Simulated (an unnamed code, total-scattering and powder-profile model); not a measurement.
# A powder scan of Bi3Rh5

Simulated profile: kinematic lines, pseudo-Voigt shape with a Gaussian part from the instrument and a Lorentzian part 0.9λ/(D cos θ) + 4ε tan θ from the sample; no absorption or asymmetry.

Set-up: X-rays of λ = 0.4959 Å; 2° to 20° in steps of 0.003°; instrument width H² = U tan²θ + V tan θ + W with U = 0.00177, V = -0.000184, W = 0.000167 deg²; strongest peak 10000 counts, Poisson noise, background 0.5 % of it at low angle. The phase is pure Bi3Rh5. A made-up structure: cell and coordinates come from a PBE relaxation of a made-up starting structure. Peaks picked from the smoothed scan:

```
2θ (°)  height  FWHM (°)
 2.517     0.6     0.101
 7.566     3.2     0.097
 8.068     2.6     0.089
 8.442     6.8     0.098
 9.508   100.0     0.106
10.087     3.3     0.075
11.056     6.1     0.103
12.924    63.5     0.105
13.981    60.2     0.103
14.990     8.8     0.099
15.917     3.0     0.098
16.353     1.5     0.095
16.935    20.7     0.109
17.188    16.1     0.092
17.702     2.7     0.098
17.857     2.0     0.051
19.082    18.7     0.107
19.477     1.8     0.074
```

Picked widths are read at half the prominence, so those of peaks with close neighbours or at the end of the range are artefacts.

**Task.** Index the well-separated peaks and refine the cell.

On hexagonal axes (1/d² = 4(h² + hk + k²)/(3a²) + l²/c²) the peaks free of neighbours at other d are 7.566° = 003, 8.068° = 100, 8.442° = 101, 9.508° = 102, 10.087° = 004, 11.056° = 103, 12.924° = 104, 13.981° = 110, 14.990° = 105, 15.917° = 113, 16.935° = 202, 19.082° = 204. Least squares on the picked positions gives a = 4.0743 Å, c = 11.2811 Å, r.m.s. 0.0035° in 2θ. The other picked peaks are weak, overlap or lie at the end of the range, and are left out of the fit.

The simulation used a = 4.0747 Å, c = 11.2816 Å in P-6m2, with crystallites of 25 nm; 23 lines above 0.2 % of the strongest lie in the range and 18 maxima were picked. The fitted edges miss the true ones by up to 0.0005 Å.

In the true structure no condition holds for general hkl: the lattice is primitive. The space group sets no further condition on zones or rows. Absences alone leave P3, P-3, P312, P321, P3m1, P31m, P-31m, P-3m1, P6, P-6, P6/m, P622, P6mm, P-6m2, P-62m and P6/mmm; intensities must choose among them.

Cost of the run (unnamed code, cell relaxation, PBE, Bi3Rh5, 8 atoms, k-mesh 7×7×3, cutoff 420 eV): 22 s of wall time on 4 threads of AMD EPYC 7B13 (Zen 3), shared host.

[Logs are printed without paths, hosts, clocks, repeated set-up lines and the standing remarks that a program may print on its own settings, such as how far it seeks lower states.]

[A formula made up here can match a known compound.]
